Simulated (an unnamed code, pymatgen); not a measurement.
# An unknown phase: cell and symmetry from its lines

Radiation: Cu Kα1 X-rays, λ = 1.54056 Å. One phase. It contains Cd and Cu.

Simulated with pymatgen: kinematic powder X-ray diffraction, neutral independent atoms without anomalous dispersion, Lorentz-polarisation factor of an unpolarised beam without monochromator; isotropic B of 0.22 Å² (Cd) and 0.32 Å² (Cu). Listed are lines of intensity 0.1 or more between 5° and 75°.

| 2θ (°) | d (Å) | I |
| --- | --- | --- |
| 21.113 | 4.2044 | 1.3 |
| 23.331 | 3.8096 | 4.0 |
| 29.537 | 3.0217 | 1.1 |
| 36.592 | 2.4537 | 100.0 |
| 38.374 | 2.3438 | 1.1 |
| 42.263 | 2.1367 | 32.8 |
| 42.989 | 2.1022 | 15.6 |
| 47.706 | 1.9048 | 0.6 |
| 48.829 | 1.8636 | 1.1 |
| 53.022 | 1.7257 | 0.4 |
| 58.396 | 1.5790 | 0.6 |
| 58.972 | 1.5649 | 0.3 |
| 61.306 | 1.5108 | 10.0 |
| 61.865 | 1.4985 | 19.5 |
| 65.606 | 1.4218 | 0.2 |
| 66.524 | 1.4044 | 0.2 |
| 69.502 | 1.3513 | 0.2 |
| 73.558 | 1.2865 | 22.5 |
| 74.582 | 1.2714 | 10.8 |
| 74.686 | 1.2699 | 0.1 |

**Task.** Index the lines, give the cell and say what the absences tell of the space group.

A cell with tetragonal axes accounts for every line: 1/d² = (h² + k²)/a² + l²/c². Least squares over the listed lines gives 1/a² = 0.054761 and 1/c² = 0.014143 Å⁻².

| 2θ (°) | 1/d² obs | hkl | 1/d² calc |
| --- | --- | --- | --- |
| 21.113 | 0.05657 | 002 | 0.05657 |
| 23.331 | 0.06891 | 101 | 0.06890 |
| 29.537 | 0.10952 | 110 | 0.10952 |
| 36.592 | 0.16610 | 112 | 0.16609 |
| 38.374 | 0.18204 | 103 | 0.18204 |
| 42.263 | 0.21905 | 200 | 0.21904 |
| 42.989 | 0.22628 | 004 | 0.22628 |
| 47.706 | 0.27562 | 202 | 0.27561 |
| 48.829 | 0.28794 | 211 | 0.28795 |
| 53.022 | 0.33581 | 114 | 0.33580 |
| 58.396 | 0.40109 | 213 | 0.40109 |
| 58.972 | 0.40832 | 105 | 0.40833 |
| 61.306 | 0.43809 | 220 | 0.43809 |
| 61.865 | 0.44532 | 204 | 0.44533 |
| 65.606 | 0.49466 | 222 | 0.49466 |
| 66.524 | 0.50700 | 301 | 0.50699 |
| 69.502 | 0.54761 | 310 | 0.54761 |
| 73.558 | 0.60418 | 312 | 0.60418 |
| 74.582 | 0.61866 | 116 | 0.61866 |
| 74.686 | 0.62014 | 303 | 0.62013 |

Cell: a = 4.2733 Å, c = 8.4088 Å; volume 153.6 Å³.

All indices obey h+k+l=2n, so the lattice is body-centred (I). The space group sets no further condition on zones or rows. Absences alone leave I4, I-4, I4/m, I422, I4mm, I-4m2, I-42m and I4/mmm; intensities must choose among them.

The lines alone don't give the cell's content. In the model, 2 formula units of Cd3Cu fill the cell, 19.2 Å³ a site, density 8.67 g/cm³.

The pattern was computed from this structure, Cd3Cu, I4/mmm (no. 139):

```
site  atom    x    y    z
  2b    Cd  1/2  1/2    0
  4d    Cd  1/2    0  1/4
  2a    Cu    0    0    0
```

The structure is made up (other elements in a known structure type) and was relaxed with DFT (PBE) in that symmetry; it need not be stable.

Run times and hardware (Cd3Cu), all on 4 threads of Arm Neoverse V2, shared host:

| program | run | level | atoms | k-mesh | cutoff | wall time |
| --- | --- | --- | --- | --- | --- | --- |
| pymatgen | X-ray powder pattern | – | – | – | – | 1.2 s |
| unnamed code | cell relaxation | PBE, spin-polarised | 4 | 9×9×9 | 420 eV | 50 s |

[Logs are printed without paths, hosts, clocks, repeated set-up lines and the standing remarks that a program may print on its own settings, such as how far it seeks lower states.]

[A formula made up here can match a known compound.]
